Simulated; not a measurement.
**Be(0001) + 1 ML Li (top) / vacuum / Be(0001): current against voltage**

Does a monolayer on one electrode make the current depend on the sign of the bias? Case: Be(0001) + 1 ML Li (top) / vacuum / Be(0001).

Program: an electronic-structure code. Level of theory: plane-wave DFT, PBE, PAW files; relaxation of a short slab with its outermost layers held, in the first sound run; inputs show where later runs differ. Results are calculated unless marked as measured.

## 1. The starting structure

The cell holds 9 atoms: 8 Be and 1 Li. Cell: a = 2.287 Å, b = 2.287 Å, c = 32.913 Å, α = 90.0°, β = 90.0°, γ = 120.0°. It derives from Be. Vacuum lies along c.

## 2. Relaxing the junction's middle

The distances at the junction aren't known in advance. A short slab of four layers a side finds them cheaply; its lowest layers are held, and so are the top ones, which fixes the distance between the electrodes.

input.yaml

```yaml
crystal:
  lattice:
    - [2.2866, 0.0, 0.0]
    - [-1.1433, 1.9802536883, 0.0]
    - [0.0, 0.0, 32.9132]
  atoms:
    - { symbol: Be, position: [0.3333333333, 0.6666666667, 0.18229768] }
    - { symbol: Be, position: [0.0, 0.0, 0.2367332863] }
    - { symbol: Be, position: [0.3333333333, 0.6666666667, 0.2911688927] }
    - { symbol: Be, position: [0.0, 0.0, 0.3456044991] }
    - { symbol: Li, position: [0.0, 0.0, 0.4265234009] }
    - { symbol: Be, position: [0.0, 0.0, 0.5632466609] }
    - { symbol: Be, position: [0.3333333333, 0.6666666667, 0.6176822673] }
    - { symbol: Be, position: [0.0, 0.0, 0.6721178737] }
    - { symbol: Be, position: [0.3333333333, 0.6666666667, 0.7265534801] }
kpoints:
  mp_grid: { grid: [13, 13, 1] }
hamiltonian:
  xc: pbe
scf:
  occupations: { method: fermi_dirac, width: 0.1 }
relax:
  f_tol: 0.03
  max_steps: 80
  constraints: [{ sites: [0, 1, 8, 7] }]
output:
  write_potential: true
  write_density: true
  volumetric_format: npy
```

The run is started by

```console
$ dft run input.yaml --threads 8 --pin off --max-ram 14336MiB --backend cpu --events-out ev --progress --plain --runs-dir out
```

Numbers of over 12 decimals in the logs are rounded to 6 here.

Output:

```text
Engine: dft, aarch64-unknown-linux-gnu
Pseudopotentials: kind: paw
Pseudopotential: Be, paw, valence charge 2, recommended cutoff 420 eV (normal), Be.paw
Pseudopotential: Li, paw, valence charge 3, recommended cutoff 420 eV (normal), Li.paw
Functional definition: PBE
  parameter kappa = 0.804
  parameter beta = 0.066725
  exchange = pbe_x(kappa = kappa, mu = beta*pi^2/3)
  correlation = pbe_c(beta = beta)
Crystal: 9 atoms, lattice volume = 149.033 Å³
Basis set: ecut = 420 eV, 2905 PW (Γ), exchange–correlation on 32×32×450 points (8 copies of the dense FFT grid, shifted against one another)
Bands: 19, of which v1, the nominal top of the filled ones, is band 10 counted from 1 (9 counted from 0)
Symmetry: 6 space group operations
Space group: P3m1 (ITA 156), of the structure as read, at distance tolerance 5.3e-5 Å
k-points: 21 of 169 (time reversal used)
Non-local potential: Be, projectors of the file, l = 0: 2, l = 1: 2, l = 2: 1
Non-local potential: Li, projectors of the file, l = 0: 3, l = 1: 2, l = 2: 1
PAW form: soft (Blöchl's): semilocal exchange-correlation on the pseudo side does not see the compensation charge
PAW one-centre angular grid: Be, 110 points (default); XC on 64 Gauss nodes
PAW one-centre angular grid: Li, 110 points (default); XC on 64 Gauss nodes
Initial density: superposition of atomic densities (neutral atoms: chi_scale 0, normalization atom), corrected by the library's trained network
Initial wavefunctions: pseudopotential atomic-orbital guess
Functional: x = pbe(κ = 0.804, μ = 0.219515), c = pbe(β = 0.066725)
SCF iter   1: F=—  HF=-944.325952 eV  |F-HF|=—  |Δ(HF+E_count)|=         —  Δρ=7.97e-3  dr2=1.16e1  ethr=1.77e-3  ⟨swp⟩=11.1  Hψ=3747  notcnv=0  defer=11
preconditioner: auto → LDOS  [metal: Δε(μ)=0.020 eV  Ē_g=8.088 eV  σ=0.100 eV  W_gap=0.05  n_scr=20 (ndim 8)  ℏωp=12.5 eV  f_vac=0.329  D(μ)=2.26/eV (n_scr^D=16)  β→1.0]
SCF iter   2: F=—  HF=-944.142035 eV  |F-HF|=—  |Δ(HF+E_count)|=   1.84e-1  Δρ=2.38e-3  dr2=8.29e-2  ethr=1.77e-3  ⟨swp⟩=2.0  Hψ=689  notcnv=0  defer=35
SCF iter   3: F=—  HF=-944.145538 eV  |F-HF|=—  |Δ(HF+E_count)|=   3.50e-3  Δρ=1.19e-3  dr2=1.17e-2  ethr=4.36e-4  ⟨swp⟩=2.4  Hψ=574  notcnv=0  defer=38
SCF iter   4: F=—  HF=-944.143651 eV  |F-HF|=—  |Δ(HF+E_count)|=   1.89e-3  Δρ=2.54e-4  dr2=4.41e-4  ethr=6.17e-5  ⟨swp⟩=2.0  Hψ=513  notcnv=0  defer=36
SCF iter   5: F=—  HF=-944.143690 eV  |F-HF|=—  |Δ(HF+E_count)|=   3.85e-5  Δρ=7.90e-5  dr2=3.44e-5  ethr=2.32e-6  ⟨swp⟩=2.5  Hψ=586  notcnv=0  defer=36
SCF iter   6: F=-944.143683 eV  HF=-944.143694 eV  |F-HF|=1.10e-5  |Δ(HF+E_count)|=   4.90e-6  Δρ=2.74e-5  dr2=1.34e-5  ethr=1.18e-7  ⟨swp⟩=12.3  Hψ=2961  notcnv=0
SCF 1 converged in 6 iterations: F = -944.143683 eV  dr2 = 1.34e-5
  greatest PAW one-centre occupation: 1.000 electrons in one spin orbital (limit 2), on the Li atom at site 4 (counted from 0), in its partial waves of l = 0
relax step   1: F+E_penalty+E_count = -944.14368347 eV  Δ(F+E_penalty+E_count) = +0.000e0 eV  max|allowed force component| = 5.064e-1 eV/Å  Δτ_max = 0.0000 Å  (6 SCF iters, dr2 threshold 2.25e-5 eV, accepted)
Initial density: handed on by an earlier stage of this run
Initial wavefunctions: those handed on with the density
iter 1 solved again at ethr=1.31e-3 eV; its pass at ethr=3.10e-3 eV (dr2=2.49e-1 eV) is discarded
SCF iter   1: F=—  HF=-944.283672 eV  |F-HF|=—  |Δ(HF+E_count)|=         —  Δρ=4.18e-3  dr2=2.62e-1  ethr=1.31e-3  ⟨swp⟩=1.0  Hψ=2376  notcnv=0  defer=35
preconditioner: auto → LDOS  [metal: Δε(μ)=0.039 eV  Ē_g=8.097 eV  σ=0.100 eV  W_gap=0.10  n_scr=20 (ndim 8)  ℏωp=12.5 eV  f_vac=0.329  D(μ)=1.83/eV (n_scr^D=14)  β→1.0]
SCF iter   2: F=—  HF=-944.269393 eV  |F-HF|=—  |Δ(HF+E_count)|=   1.43e-2  Δρ=3.64e-3  dr2=3.12e-1  ethr=1.31e-3  ⟨swp⟩=2.4  Hψ=652  notcnv=0  defer=36
SCF iter   3: F=—  HF=-944.244628 eV  |F-HF|=—  |Δ(HF+E_count)|=   2.48e-2  Δρ=4.29e-4  dr2=1.19e-3  ethr=1.31e-3  ⟨swp⟩=2.0  Hψ=670  notcnv=0  defer=36
SCF iter   4: F=—  HF=-944.244708 eV  |F-HF|=—  |Δ(HF+E_count)|=   8.02e-5  Δρ=1.07e-4  dr2=7.12e-5  ethr=6.27e-6  ⟨swp⟩=2.2  Hψ=571  notcnv=0  defer=38
SCF iter   5: F=-944.244724 eV  HF=-944.244724 eV  |F-HF|=4.54e-7  |Δ(HF+E_count)|=   1.67e-5  Δρ=3.27e-5  dr2=3.76e-6  ethr=8.44e-8  ⟨swp⟩=12.6  Hψ=3163  notcnv=0
SCF 2 converged in 5 iterations: F = -944.244724 eV  dr2 = 3.76e-6
  Residual-converged pass: ⟨swp⟩=1.0  Hψ=484  notcnv=0  max |occ|·‖R‖ = 7.1e-9 eV (tolerance 1.0e-8 eV)  dr2=3.76e-6  dr2_onsite=2.70e-8  max |Δocc| = 1.2e-11
relax step   2: F+E_penalty+E_count = -944.24472404 eV  Δ(F+E_penalty+E_count) = -1.010e-1 eV  max|allowed force component| = 1.922e-1 eV/Å  Δτ_max = 0.1987 Å  (5 SCF iters, dr2 threshold 1.60e-5 eV, accepted)
iter 1 solved again at ethr=9.10e-4 eV; its pass at ethr=3.10e-3 eV (dr2=1.73e-1 eV) is discarded
SCF iter   1: F=—  HF=-944.269121 eV  |F-HF|=—  |Δ(HF+E_count)|=         —  Δρ=2.45e-3  dr2=1.63e-1  ethr=9.10e-4  ⟨swp⟩=1.1  Hψ=2120  notcnv=0  defer=32
preconditioner: auto → LDOS  [metal: Δε(μ)=0.108 eV  Ē_g=8.132 eV  σ=0.100 eV  W_gap=0.26  n_scr=20 (ndim 8)  ℏωp=12.5 eV  f_vac=0.329  D(μ)=1.70/eV (n_scr^D=14)  β→1.0]
SCF iter   2: F=—  HF=-944.260838 eV  |F-HF|=—  |Δ(HF+E_count)|=   8.28e-3  Δρ=1.42e-3  dr2=4.63e-2  ethr=8.57e-4  ⟨swp⟩=2.3  Hψ=562  notcnv=0  defer=32
SCF iter   3: F=—  HF=-944.257833 eV  |F-HF|=—  |Δ(HF+E_count)|=   3.00e-3  Δρ=3.81e-4  dr2=2.50e-3  ethr=2.44e-4  ⟨swp⟩=1.7  Hψ=560  notcnv=0  defer=33
SCF iter   4: F=—  HF=-944.257548 eV  |F-HF|=—  |Δ(HF+E_count)|=   2.85e-4  Δρ=9.93e-5  dr2=4.88e-5  ethr=1.32e-5  ⟨swp⟩=1.7  Hψ=495  notcnv=0  defer=33
SCF iter   5: F=—  HF=-944.257630 eV  |F-HF|=—  |Δ(HF+E_count)|=   8.14e-5  Δρ=2.77e-5  dr2=3.53e-6  ethr=2.57e-7  ⟨swp⟩=2.0  Hψ=496  notcnv=0  defer=34
SCF iter   6: F=-944.257632 eV  HF=-944.257632 eV  |F-HF|=2.17e-7  |Δ(HF+E_count)|=   2.14e-6  Δρ=7.25e-6  dr2=1.04e-7  ethr=1.22e-8  ⟨swp⟩=11.6  Hψ=2571  notcnv=0
SCF 3 converged in 6 iterations: F = -944.257632 eV  dr2 = 1.04e-7
relax step   3: F+E_penalty+E_count = -944.25763195 eV  Δ(F+E_penalty+E_count) = -1.291e-2 eV  max|allowed force component| = 9.283e-2 eV/Å  Δτ_max = 0.1552 Å  (6 SCF iters, dr2 threshold 2.31e-6 eV, accepted)
[...]
relax step   4: F+E_penalty+E_count = -944.25930330 eV  Δ(F+E_penalty+E_count) = -1.671e-3 eV  max|allowed force component| = 7.042e-3 eV/Å  Δτ_max = 0.0268 Å  (5 SCF iters, dr2 threshold 1.24e-6 eV, accepted)
iter 1 solved again at ethr=1.06e-9 eV; its pass at ethr=3.10e-3 eV (dr2=2.02e-7 eV) is discarded
SCF iter   1: F=—  HF=-944.259247 eV  |F-HF|=—  |Δ(HF+E_count)|=         —  Δρ=5.65e-6  dr2=2.03e-7  ethr=1.06e-9  ⟨swp⟩=1.0  Hψ=1302  notcnv=0  defer=38
preconditioner: auto → LDOS  [metal: Δε(μ)=0.061 eV  Ē_g=8.125 eV  σ=0.100 eV  W_gap=0.15  n_scr=20 (ndim 8)  ℏωp=12.5 eV  f_vac=0.329  D(μ)=1.79/eV (n_scr^D=14)  β→1.0]
SCF iter   2: F=-944.259303 eV  HF=-944.259303 eV  |F-HF|=3.38e-8  |Δ(HF+E_count)|=   5.67e-5  Δρ=3.00e-6  dr2=5.41e-8  ethr=5.26e-10  ⟨swp⟩=9.0  Hψ=2557  notcnv=0
SCF 5 converged in 2 iterations: F = -944.259303 eV  dr2 = 5.41e-8
relax step   5: F+E_penalty+E_count = -944.25930342 eV  Δ(F+E_penalty+E_count) = -1.134e-7 eV  max|allowed force component| = 7.125e-3 eV/Å  Δτ_max = 0.0000 Å  (2 SCF iters, accepted)
NSCF: frozen V_eff on 21 k-points
the band table was solved once a step of the walk had ended and its energy, with any forces and stress, was formed, with the checks that follow a solve (3557 applications of the Hamiltonian). They found nothing against the state; the energy, forces and stress were not computed again (output.eigenvalues in the input reference)
WARN: The input density's exchange-correlation potential varies sharply where the density is thin. Do not read a vacuum level from v_tot or v_xc, or from such a field of the output density. On a cell that repeats whose density bears no net charge and no dipole along the vacuum's axis use v_es (v_loc + v_h of the components); under efield.dipole_correction with no amplitude use v_es + v_field, which holds any external [...]
SCF converged after 2 iterations
Free energy (F): -944.259303 eV
Harris-Foulkes:  -944.259303 eV  (|F-HF|=3.38e-8)
Internal energy: -944.200431 eV  (E = F + TS)
E sigma→0 (E₀):  -944.229867 eV
Entropy (-TS):   -0.058873 eV (-6.541 meV/atom)
Fermi energy:    1.113534 eV
--- Per-component energies (eV) ---
  E_band       = -139.404613
  E_kinetic    = 179.835812
  E_local      = -5564.362021  (includes V_loc(G=0)·N_el)
  E_nonlocal   = 2.946175
  E_hartree    = 2719.888737
  E_xc         = -164.075477
  E_vxc        = -173.858257  (∫ρ·V_xc dr)
  E_paw        = -497.356478  (= ΣΔE_a)
  E_vpaw       = -23.744324  (= ΣTr[D̂ρ^β])
  E_aug_tail   = 0.000017  (compensation charges beyond the density's cutoff)
  E_ewald      = 2378.922803
  E_smearing   = -0.058873  (= −TS)
  E_closure    = -0.000000  (closes the sum)
  Σ components = -944.259303   (vs F -944.259303, Δ=0.00e0)
--- Forces (eV/Å), atoms counted from 1 ---
  atom   1  Be     0.00000000    -0.00000000    -0.15906230
  atom   2  Be     0.00000000     0.00000000     0.17850581
  atom   3  Be     0.00000000    -0.00000000     0.00023305
  atom   4  Be     0.00000000     0.00000000     0.00712462
  atom   5  Li     0.00000000     0.00000000    -0.00512880
  atom   6  Be     0.00000000     0.00000000     0.00000695
  atom   7  Be     0.00000000    -0.00000000     0.00136732
  atom   8  Be     0.00000000     0.00000000    -0.19626316
  atom   9  Be     0.00000000    -0.00000000     0.17311623
  max |Σ_I F_I| component: 1.00e-4 eV/Å
--- Band table (eV; the first three rows and the last of 21) ---
  k-point 0: bands = [... 6 lower, -5.4552, -3.8280, -2.1908, -1.5032, -1.1267, -0.2759, 3.7198, 4.6938, ... 5 higher]
  k-point 1: bands = [... 6 lower, -5.2787, -3.6452, -2.0164, -1.3139, -0.9178, -0.1093, 3.8257, 4.8207, ... 5 higher]
  k-point 2: bands = [... 6 lower, -4.7532, -3.1042, -1.5038, -0.7586, -0.2936, 0.3896, 4.1383, 5.1751, ... 5 higher]
  k-point 20: bands = [... 6 lower, 1.1346, 1.1490, 1.4403, 1.5739, 1.7878, 2.1973, 2.6395, 3.4852, ... 5 higher]
--- Relaxed structure (5 steps of the walk, 5 accepted, 0 SCFs on fresh bases) ---
  F+E_penalty+E_count = -944.25930342 eV   max|allowed force component| = 7.125e-3 eV/Å
  atoms:
    - { symbol: Be, position: [0.333333, 0.666667, 0.182298] }
    - { symbol: Be, position: [0, -2.375785896462145e-17, 0.2367332863] }
    - { symbol: Be, position: [0.333333, 0.666667, 0.291698] }
    - { symbol: Be, position: [1.4657520040785379e-18, -2.375785896462145e-17, 0.346980] }
    - { symbol: Li, position: [-1.0588670794429977e-17, -2.375785896462145e-17, 0.416584] }
    - { symbol: Be, position: [-3.2598380993793503e-18, -2.375785896462145e-17, 0.560187] }
    - { symbol: Be, position: [0.333333, 0.666667, 0.616373] }
    - { symbol: Be, position: [0, -2.375785896462145e-17, 0.672118] }
    - { symbol: Be, position: [0.333333, 0.666667, 0.7265534801] }
```

The job ended after 4 s (8 threads of Arm Neoverse V2, shared host; peak memory 0.48 GiB; 25 s of CPU time).

Relaxation path:

```csv
step,energy less that of the first step (eV),largest force component (eV/Å)
1,0.0000,0.5064
2,-0.1010,0.1922
3,-0.1139,0.0928
4,-0.1156,0.0070
5,-0.1156,0.0071
```

Forces are held to the 6 operations that the run works with; a distortion that breaks them can't arise in this run.

The atoms that moved most (Å):

```csv
atom,dx,dy,dz,length
Li5,0.000,0.000,-0.327,0.327
Be6,0.000,0.000,-0.101,0.101
Be4,0.000,0.000,0.045,0.045
Be7,0.000,0.000,-0.043,0.043
Be3,0.000,0.000,0.017,0.017
```

The relaxed structure:

```cif
data_structure
_symmetry_space_group_name_H-M 'P 1'
_symmetry_Int_Tables_number 1
_cell_length_a 2.2866
_cell_length_b 2.2866
_cell_length_c 32.9132
_cell_angle_alpha 90.000
_cell_angle_beta 90.000
_cell_angle_gamma 120.000
_cell_volume 149.03
loop_
_atom_site_label
_atom_site_type_symbol
_atom_site_fract_x
_atom_site_fract_y
_atom_site_fract_z
_atom_site_occupancy
Be1 Be 0.33333 0.66667 0.18230 1
Be2 Be 0.00000 0.00000 0.23673 1
Be3 Be 0.33333 0.66667 0.29170 1
Be4 Be 0.00000 0.00000 0.34698 1
Li5 Li 0.00000 0.00000 0.41658 1
Be6 Be 0.00000 0.00000 0.56019 1
Be7 Be 0.33333 0.66667 0.61637 1
Be8 Be 0.00000 0.00000 0.67212 1
Be9 Be 0.33333 0.66667 0.72655 1
```

Numbers from this step:

- free energy: -944.2593 eV
- energy at zero smearing: -944.2299 eV
- Fermi energy: 1.114 eV

The largest force component on a free atom ends at 0.0071 eV/Å, under the tolerance of 0.03, after 5 steps.

[end of part 1 of 2]

[Logs are printed without paths, hosts, clocks, repeated set-up lines and the standing remarks that a program may print on its own settings, such as how far it seeks lower states.]

[Hosts, paths, dates, database ids (printed as entryN), source tags and the programs' standing remarks are cut or masked in the printed files.]
